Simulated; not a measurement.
# Calculated records

### Stack of 1T-FeClI under MoSi2As4, upper layer turned by 180° in a perpendicular field

The cell holds 10 atoms: 1 I, 1 Fe, 1 Cl, 4 As, 2 Si and 1 Mo. Cell: a = 3.599 Å, b = 3.599 Å, c = 34.695 Å, α = 90.0°, β = 90.0°, γ = 120.0°. Regions: layer 1: 1T-FeClI, 3 atoms (1 I, 1 Fe and 1 Cl); layer 2: MoSi2As4, 7 atoms (4 As, 2 Si and 1 Mo). Vacuum lies along c.

```xyz
10
Lattice="3.5994 0.0000 0.0000 -1.7997 3.1171 0.0000 0.0000 0.0000 34.6953" Properties=species:S:1:pos:R:3
I     1.7997    1.0390    9.0000
Fe    0.0000    0.0000   10.8039
Cl    0.0000    2.0781   12.1739
As    0.0000    2.0781   15.8022
Si    0.0000    0.0000   16.9147
As    0.0000    0.0000   19.2612
Mo    0.0000    2.0781   20.7489
As    0.0000    0.0000   22.2347
Si    0.0000    0.0000   24.5803
As    0.0000    2.0781   25.6953
```

```
method                                        : plane-wave DFT, PBE-D3(BJ), built-in PAW (and 2 further levels or steps)
program                                       : unnamed code
settings of one run                           : cutoff 420 eV, 18×18×1 k-mesh, Fermi-Dirac occupations, smearing width 0.02585 eV, collinear spin, 2 layers, stack of 1T-FeClI under MoSi2As4, upper layer turned by 180°, PAW set soft 2, starting moments 0.19 3.35 0.14 0 0 0 0 -0 -0 -0 μB
cost                                          : 11 runs, 75 min in all on 4 threads of Arm Neoverse V2, shared host (the runs of this entry)
notes                                         : The run is spin-polarised, with a total moment of 3.95 μB a cell (absolute 3.99). The program’s warnings: dispersion switch in reach and xc potential rough in thin density. There is no gap over 0.03 eV, with or without the field. For an open d or f shell that can be the fault of a semilocal functional without a Hubbard term. Spin-orbit coupling is left out, which matters for the bands of elements this heavy. The outer anions sit over the metal atoms, one of several polytypes of such layers and not the lowest for every compound.
gap without field                             : none
work function, upper face                     : 4.98 eV
step between the vacuum levels                : 0.515 eV
equivalent conductor thickness, atoms held    : 18.8 Å
equivalent conductor thickness, atoms relaxed : 18.8 Å
```

The induced dipole equals that of a perfect conductor 18.76 Å thick, while the outer atoms lie 16.70 Å apart. The two faces differ: the vacuum level above lies 0.52 eV higher than the one below.

[Logs are printed without paths, hosts, clocks, repeated set-up lines and the standing remarks that a program may print on its own settings, such as how far it seeks lower states.]

[Hosts, paths, dates, database ids (printed as entryN), source tags and the programs' standing remarks are cut or masked in the printed files.]

[Maps of the electrostatic potential energy from the program leave out the sawtooth potential of an applied field or a dipole correction, so their vacuum need not be flat; planar profiles and work functions include it.]
